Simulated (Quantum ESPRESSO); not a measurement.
# KMgF3 (Pm-3m): modes at Γ and the response to a field, part 3 of 4

Which modes does KMgF3 (Pm-3m) have at the zone centre?

Quantum ESPRESSO 7.5; DFT LDA, scalar-relativistic, plane waves, GBRV ultrasoft pseudopotentials.

So far. Step 6 (Zone-centre analysis): The rule also moves an optical mode by 0.5 cm⁻¹. Step 7 (Modes along a direction of q (1 0 0)): The field moves 3 modes; the highest of them now lies at 599 cm⁻¹, where the highest that moved away lay at 518.

## (8) Self-consistent run for the response, volume × 0.94

Bonds stiffen under compression, so frequencies follow the volume; the atoms are not relaxed anew.

scf.in

```
 &control
    calculation='scf',
    prefix='x',
    outdir='./tmp',
    pseudo_dir='./pseudo',
    tprnfor=.true.,
    tstress=.true.,
 /
 &system
    ibrav=0,
    nat=5,
    ntyp=3,
    ecutwfc=55.0,
    ecutrho=440.0,
    occupations='fixed',
    nbnd=22,
 /
 &electrons
    conv_thr=1.0d-12,
    mixing_beta=0.7,
    electron_maxstep=100,
 /
ATOMIC_SPECIES
 K      39.0983  K.upf
 Mg     24.3050  Mg.upf
 F      18.9984  F.upf
CELL_PARAMETERS angstrom
     3.828374761    0.000000000    0.000000000
     0.000000000    3.828374761    0.000000000
     0.000000000    0.000000000    3.828374761
ATOMIC_POSITIONS crystal
 K      0.500000000   0.500000000   0.500000000
 Mg     0.000000000   0.000000000   0.000000000
 F      0.500000000   0.000000000   0.000000000
 F      0.000000000   0.500000000   0.000000000
 F      0.000000000   0.000000000   0.500000000
K_POINTS automatic
 8 8 8 0 0 0
```

Run with:

```console
OMP_NUM_THREADS=1 mpirun -n 4 pw.x -nk 4 -in scf.in > scf.out
```

Output:

```text
[banners, grids, parts of the stress and lines that vanish by symmetry left out]
[banner, memory and clock lines left out]
Program PWSCF v.7.5

[...]
kinetic-energy cutoff     =      55.0000  Ry
     charge density cutoff     =     440.0000  Ry
     scf convergence threshold =      1.0E-12
[...]
Exchange-correlation=  SLA  PZ   NOGX NOGC
                           (   1   1   0   0   0   0   0)
[...]
48 Sym. Ops., with inversion, found
[...]
number of k points=    35
[...]
End of self-consistent calculation
[...]
highest occupied, lowest unoccupied level (ev):     3.5823   11.5219
!    total energy              =    -328.45588739 Ry
[...]
convergence has been achieved in  12 iterations
[...]
atom    1 type  1   force =     0.00000000    0.00000000    0.00000000
     atom    2 type  2   force =     0.00000000    0.00000000    0.00000000
     atom    3 type  3   force =     0.00000000    0.00000000    0.00000000
     atom    4 type  3   force =     0.00000000    0.00000000    0.00000000
     atom    5 type  3   force =     0.00000000    0.00000000    0.00000000
     Total force =     0.000000     Total SCF correction =     0.000000
[...]
total   stress  (Ry/bohr**3)                   (kbar)     P=       62.35
[...]
XML data file, charge density, pseudopotentials, collected wavefunctions
```

The job ended after 19 s (4 MPI ranks of Intel Xeon Platinum 8259CL at 2.50GHz (Skylake/Cascade Lake), shared host).

Numbers from this step:

```yaml
volume_per_atom: 11.22 Å³
pressure: 6.235 GPa
gap_on_the_k_mesh: 7.940 eV
```

## (9) Linear response at Γ, volume × 0.94

It starts from a fresh copy of the ground state of step 8.

ph.in

```
phonons
 &inputph
    prefix='x',
    outdir='./tmp',
    fildyn='s.dyn',
    tr2_ph=1.0d-18,
    epsil=.true.,
 /
0.000000000000 0.000000000000 0.000000000000
```

Run with:

```console
OMP_NUM_THREADS=1 mpirun -n 4 ph.x -nk 4 -in ph.in > ph.out
```

Output:

```text
[banners, grids, parts of the stress and lines that vanish by symmetry left out]
[banner, memory and clock lines left out]
Program PHONON v.7.5

[...]
Exchange-correlation= PZ
                           (   1   1   0   0   0   0   0)
[...]
kinetic-energy cut-off    =      55.0000  Ry
     charge density cut-off    =     440.0000  Ry
     convergence threshold     =      1.0E-18
[...]
Exchange-correlation= PZ
                           (   1   1   0   0   0   0   0)
[...]
q = (   0.0000000   0.0000000   0.0000000 )
     49 Sym.Ops. (with q -> -q+G )
     G cutoff =  583.3371  (  58893 G-vectors)     FFT grid: ( 50, 50, 50)
     G cutoff =  291.6685  (  20815 G-vectors)  smooth grid: ( 36, 36, 36)
     number of k points=    35
[...]
Mode symmetry, O_h (m-3m)  point group:
[...]
Dielectric constant
[...]
End of electric fields calculation
          Dielectric constant in cartesian axis
          (       2.188850253       0.000000000       0.000000000 )
          (       0.000000000       2.188850253       0.000000000 )
          (       0.000000000       0.000000000       2.188850253 )
          Effective charges (d Force / dE) in cartesian axis without acoustic sum rule applied (asr)
           atom    1  K     Mean Z*:        1.20186
      Ex  (        1.20186        0.00000        0.00000 )
      Ey  (        0.00000        1.20186        0.00000 )
      Ez  (        0.00000        0.00000        1.20186 )
           atom    2  Mg    Mean Z*:        1.96626
      Ex  (        1.96626        0.00000        0.00000 )
      Ey  (        0.00000        1.96626        0.00000 )
      Ez  (        0.00000        0.00000        1.96626 )
           atom    3  F     Mean Z*:       -1.05381
      Ex  (       -1.21286        0.00000        0.00000 )
      Ey  (        0.00000       -0.97428        0.00000 )
      Ez  (        0.00000        0.00000       -0.97428 )
           atom    4  F     Mean Z*:       -1.05381
      Ex  (       -0.97428        0.00000        0.00000 )
      Ey  (        0.00000       -1.21286        0.00000 )
      Ez  (        0.00000        0.00000       -0.97428 )
           atom    5  F     Mean Z*:       -1.05381
      Ex  (       -0.97428        0.00000        0.00000 )
      Ey  (        0.00000       -0.97428        0.00000 )
      Ez  (        0.00000        0.00000       -1.21286 )
          Effective charges Sum: Mean:        0.00671
[...]
Effective charges (d Force / dE) in cartesian axis with asr applied:
           atom    1  K     Mean Z*:        1.20052
[...]
atom    2  Mg    Mean Z*:        1.96492
[...]
atom    3  F     Mean Z*:       -1.05515
[...]
atom    4  F     Mean Z*:       -1.05515
[...]
atom    5  F     Mean Z*:       -1.05515
[...]
Representation #   1 modes #   1   2   3
[...]
End of self-consistent calculation
     Convergence has been achieved
     Representation #   2 modes #   4   5   6
[...]
End of self-consistent calculation
     Convergence has been achieved
     Representation #   3 modes #   7   8   9
[...]
End of self-consistent calculation
     Convergence has been achieved
     Representation #   4 modes #  10  11  12
[...]
End of self-consistent calculation
     Convergence has been achieved
     Representation #   5 modes #  13  14  15
[...]
iter #   2   av.it.:  15.3
      thresh= 5.164E-05 alpha_mix =  0.700 |ddv_scf|^2 =  2.265E-10
```

Wall time 9.1 min (4 MPI ranks).

The run was cut off at its time limit.

## (10) Self-consistent run for the response, volume × 0.97

Changes to scf.in since step 8:

```diff
@@ -27,5 +27,5 @@
 CELL_PARAMETERS angstrom
-     3.828374761    0.000000000    0.000000000
-     0.000000000    3.828374761    0.000000000
-     0.000000000    0.000000000    3.828374761
+     3.868676404    0.000000000    0.000000000
+     0.000000000    3.868676404    0.000000000
+     0.000000000    0.000000000    3.868676404
 ATOMIC_POSITIONS crystal
```

Run with:

```console
OMP_NUM_THREADS=1 mpirun -n 4 pw.x -nk 4 -in scf.in > scf.out
```

Output:

```text
[banners, grids, parts of the stress and lines that vanish by symmetry left out]
[banner, memory and clock lines left out]
Program PWSCF v.7.5

[...]
kinetic-energy cutoff     =      55.0000  Ry
     charge density cutoff     =     440.0000  Ry
     scf convergence threshold =      1.0E-12
[...]
Exchange-correlation=  SLA  PZ   NOGX NOGC
                           (   1   1   0   0   0   0   0)
[...]
48 Sym. Ops., with inversion, found
[...]
number of k points=    35
[...]
End of self-consistent calculation
[...]
highest occupied, lowest unoccupied level (ev):     3.2461   10.9164
!    total energy              =    -328.45965178 Ry
[...]
convergence has been achieved in  12 iterations
[...]
atom    1 type  1   force =     0.00000000    0.00000000    0.00000000
     atom    2 type  2   force =     0.00000000    0.00000000    0.00000000
     atom    3 type  3   force =     0.00000000    0.00000000    0.00000000
     atom    4 type  3   force =     0.00000000    0.00000000    0.00000000
     atom    5 type  3   force =     0.00000000    0.00000000    0.00000000
     Total force =     0.000000     Total SCF correction =     0.000000
[...]
total   stress  (Ry/bohr**3)                   (kbar)     P=       28.89
[...]
XML data file, charge density, pseudopotentials, collected wavefunctions
```

Wall time 19 s (4 MPI ranks).

Numbers from this step:

```yaml
volume_per_atom: 11.58 Å³
pressure: 2.889 GPa
gap_on_the_k_mesh: 7.670 eV
```

## (11) Linear response at Γ, volume × 0.97

It starts from a fresh copy of the ground state of step 10.

ph.in is that of step 9.

Run with:

```console
OMP_NUM_THREADS=1 mpirun -n 4 ph.x -nk 4 -in ph.in > ph.out
```

Output:

```text
[banners, grids, parts of the stress and lines that vanish by symmetry left out]
[banner, memory and clock lines left out]
Program PHONON v.7.5

[...]
Exchange-correlation= PZ
                           (   1   1   0   0   0   0   0)
[...]
kinetic-energy cut-off    =      55.0000  Ry
     charge density cut-off    =     440.0000  Ry
     convergence threshold     =      1.0E-18
[...]
Exchange-correlation= PZ
                           (   1   1   0   0   0   0   0)
[...]
q = (   0.0000000   0.0000000   0.0000000 )
     49 Sym.Ops. (with q -> -q+G )
     G cutoff =  595.6834  (  61037 G-vectors)     FFT grid: ( 50, 50, 50)
     G cutoff =  297.8417  (  21559 G-vectors)  smooth grid: ( 36, 36, 36)
     number of k points=    35
[...]
Mode symmetry, O_h (m-3m)  point group:
[...]
Dielectric constant
[...]
End of electric fields calculation
          Dielectric constant in cartesian axis
          (       2.172253664       0.000000000       0.000000000 )
          (       0.000000000       2.172253664       0.000000000 )
          (       0.000000000       0.000000000       2.172253664 )
          Effective charges (d Force / dE) in cartesian axis without acoustic sum rule applied (asr)
           atom    1  K     Mean Z*:        1.19724
      Ex  (        1.19724        0.00000        0.00000 )
      Ey  (        0.00000        1.19724        0.00000 )
      Ez  (        0.00000        0.00000        1.19724 )
           atom    2  Mg    Mean Z*:        1.97556
      Ex  (        1.97556        0.00000        0.00000 )
      Ey  (        0.00000        1.97556        0.00000 )
      Ez  (        0.00000        0.00000        1.97556 )
           atom    3  F     Mean Z*:       -1.05536
      Ex  (       -1.22706        0.00000        0.00000 )
      Ey  (        0.00000       -0.96951        0.00000 )
      Ez  (        0.00000        0.00000       -0.96951 )
           atom    4  F     Mean Z*:       -1.05536
      Ex  (       -0.96951        0.00000        0.00000 )
      Ey  (        0.00000       -1.22706        0.00000 )
      Ez  (        0.00000        0.00000       -0.96951 )
           atom    5  F     Mean Z*:       -1.05536
      Ex  (       -0.96951        0.00000        0.00000 )
      Ey  (        0.00000       -0.96951        0.00000 )
      Ez  (        0.00000        0.00000       -1.22706 )
          Effective charges Sum: Mean:        0.00672
[...]
Effective charges (d Force / dE) in cartesian axis with asr applied:
           atom    1  K     Mean Z*:        1.19590
[...]
atom    2  Mg    Mean Z*:        1.97421
[...]
atom    3  F     Mean Z*:       -1.05670
[...]
atom    4  F     Mean Z*:       -1.05670
[...]
atom    5  F     Mean Z*:       -1.05670
[...]
Representation #   1 modes #   1   2   3
[...]
End of self-consistent calculation
     Convergence has been achieved
     Representation #   2 modes #   4   5   6
[...]
End of self-consistent calculation
     Convergence has been achieved
     Representation #   3 modes #   7   8   9
[...]
End of self-consistent calculation
     Convergence has been achieved
     Representation #   4 modes #  10  11  12
[...]
End of self-consistent calculation
     Convergence has been achieved
     Representation #   5 modes #  13  14  15
[...]
[... iterations left out ...]
      iter #   4   av.it.:  15.9
      thresh= 9.349E-08 alpha_mix =  0.700 |ddv_scf|^2 =  6.263E-15
```

Wall time 9.7 min (4 MPI ranks).

The run was cut off at its time limit.

## (12) Self-consistent run for the response, volume × 1.03

Changes to scf.in since step 10:

```diff
@@ -27,5 +27,5 @@
 CELL_PARAMETERS angstrom
-     3.868676404    0.000000000    0.000000000
-     0.000000000    3.868676404    0.000000000
-     0.000000000    0.000000000    3.868676404
+     3.946852546    0.000000000    0.000000000
+     0.000000000    3.946852546    0.000000000
+     0.000000000    0.000000000    3.946852546
 ATOMIC_POSITIONS crystal
```

Run with:

```console
OMP_NUM_THREADS=1 mpirun -n 4 pw.x -nk 4 -in scf.in > scf.out
```

Output:

```text
[banners, grids, parts of the stress and lines that vanish by symmetry left out]
[banner, memory and clock lines left out]
Program PWSCF v.7.5

[...]
kinetic-energy cutoff     =      55.0000  Ry
     charge density cutoff     =     440.0000  Ry
     scf convergence threshold =      1.0E-12
[...]
Exchange-correlation=  SLA  PZ   NOGX NOGC
                           (   1   1   0   0   0   0   0)
[...]
48 Sym. Ops., with inversion, found
[...]
number of k points=    35
[...]
End of self-consistent calculation
[...]
highest occupied, lowest unoccupied level (ev):     2.6377    9.8223
!    total energy              =    -328.45998421 Ry
[...]
convergence has been achieved in  12 iterations
[...]
atom    1 type  1   force =     0.00000000    0.00000000    0.00000000
     atom    2 type  2   force =     0.00000000    0.00000000    0.00000000
     atom    3 type  3   force =     0.00000000    0.00000000    0.00000000
     atom    4 type  3   force =     0.00000000    0.00000000    0.00000000
     atom    5 type  3   force =     0.00000000    0.00000000    0.00000000
     Total force =     0.000000     Total SCF correction =     0.000000
[...]
total   stress  (Ry/bohr**3)                   (kbar)     P=      -23.39
[...]
XML data file, charge density, pseudopotentials, collected wavefunctions
```

Elapsed: 20 s, on 4 MPI ranks.

This step gave:

```yaml
volume_per_atom: 12.30 Å³
pressure: -2.339 GPa
gap_on_the_k_mesh: 7.185 eV
```

## (13) Zone-centre response, volume × 1.03

It starts from a fresh copy of the ground state of step 12.

ph.in is that of step 11.

Run with:

```console
OMP_NUM_THREADS=1 mpirun -n 4 ph.x -nk 4 -in ph.in > ph.out
```

Output:

```text
[banners, grids, parts of the stress and lines that vanish by symmetry left out]
[banner, memory and clock lines left out]
Program PHONON v.7.5

[...]
Exchange-correlation= PZ
                           (   1   1   0   0   0   0   0)
[...]
kinetic-energy cut-off    =      55.0000  Ry
     charge density cut-off    =     440.0000  Ry
     convergence threshold     =      1.0E-18
[...]
Exchange-correlation= PZ
                           (   1   1   0   0   0   0   0)
[...]
q = (   0.0000000   0.0000000   0.0000000 )
     49 Sym.Ops. (with q -> -q+G )
     G cutoff =  620.0011  (  64589 G-vectors)     FFT grid: ( 50, 50, 50)
     G cutoff =  310.0006  (  22983 G-vectors)  smooth grid: ( 36, 36, 36)
     number of k points=    35
[...]
Mode symmetry, O_h (m-3m)  point group:
[...]
Dielectric constant
[...]
End of electric fields calculation
          Dielectric constant in cartesian axis
[...]
freq (    2) =      -0.338373 [THz] =     -11.286910 [cm-1]
     freq (    3) =      -0.338373 [THz] =     -11.286910 [cm-1]
     freq (    4) =       4.284996 [THz] =     142.932071 [cm-1]
     freq (    5) =       4.284996 [THz] =     142.932071 [cm-1]
     freq (    6) =       4.284996 [THz] =     142.932071 [cm-1]
     freq (    7) =       5.404191 [THz] =     180.264409 [cm-1]
     freq (    8) =       5.404191 [THz] =     180.264409 [cm-1]
     freq (    9) =       5.404191 [THz] =     180.264409 [cm-1]
     freq (   10) =       8.512965 [THz] =     283.961942 [cm-1]
     freq (   11) =       8.512965 [THz] =     283.961942 [cm-1]
     freq (   12) =       8.512965 [THz] =     283.961942 [cm-1]
     freq (   13) =      14.469425 [THz] =     482.648051 [cm-1]
     freq (   14) =      14.469425 [THz] =     482.648051 [cm-1]
     freq (   15) =      14.469425 [THz] =     482.648051 [cm-1]
[...]
Mode symmetry, O_h (m-3m)  point group:
     freq (   1-   3) =        -11.3  [cm-1]   --> T_1u G_15  G_4- I
     freq (   4-   6) =        142.9  [cm-1]   --> T_1u G_15  G_4- I
     freq (   7-   9) =        180.3  [cm-1]   --> T_2u G_25  G_5-
     freq (  10-  12) =        284.0  [cm-1]   --> T_1u G_15  G_4- I
     freq (  13-  15) =        482.6  [cm-1]   --> T_1u G_15  G_4- I
```

Wall time 10 min (4 MPI ranks).

This step gave:

| Quantity | Value |
| --- | --- |
| miss of the charge sum rule | 0.006820 e |
| largest acoustic frequency at the zone centre before the sum rule | -11.29 cm⁻¹ |
| highest optical zone-centre mode (no LO-TO term) | 482.6 cm⁻¹ |
| lowest optical zone-centre mode | 142.9 cm⁻¹ |
| mean high-frequency dielectric constant | 2.142 |
| largest Born charge in size (third of the trace) | 1.994 e |

Born charge (rows field, columns displacement), before the sum rule (e), principal values of the symmetric part by kind of site:

| atom | atoms with these values | low | middle | high | mean |
| --- | --- | --- | --- | --- | --- |
| K1 | 1 | 1.19 | 1.19 | 1.19 | 1.19 |
| Mg2 | 1 | 1.99 | 1.99 | 1.99 | 1.99 |
| F3 | 3 | -1.25 | -0.96 | -0.96 | -1.06 |

In full for K1:

```
1.19 0.00 0.00
0.00 1.19 0.00
0.00 0.00 1.19
```

The highest optical mode without the LO-TO term lies at 482.6 cm⁻¹, and the lowest at 142.9 cm⁻¹.

(Part 3 of 4 ends here.)

[Host names and launcher messages were left out of these logs when they were recorded.]

[Logs are printed without paths, hosts, clocks, repeated set-up lines and the standing remarks that a program may print on its own settings, such as how far it seeks lower states.]

[Hosts, paths, dates, database ids (printed as entryN), source tags and the programs' standing remarks are cut or masked in the printed files.]
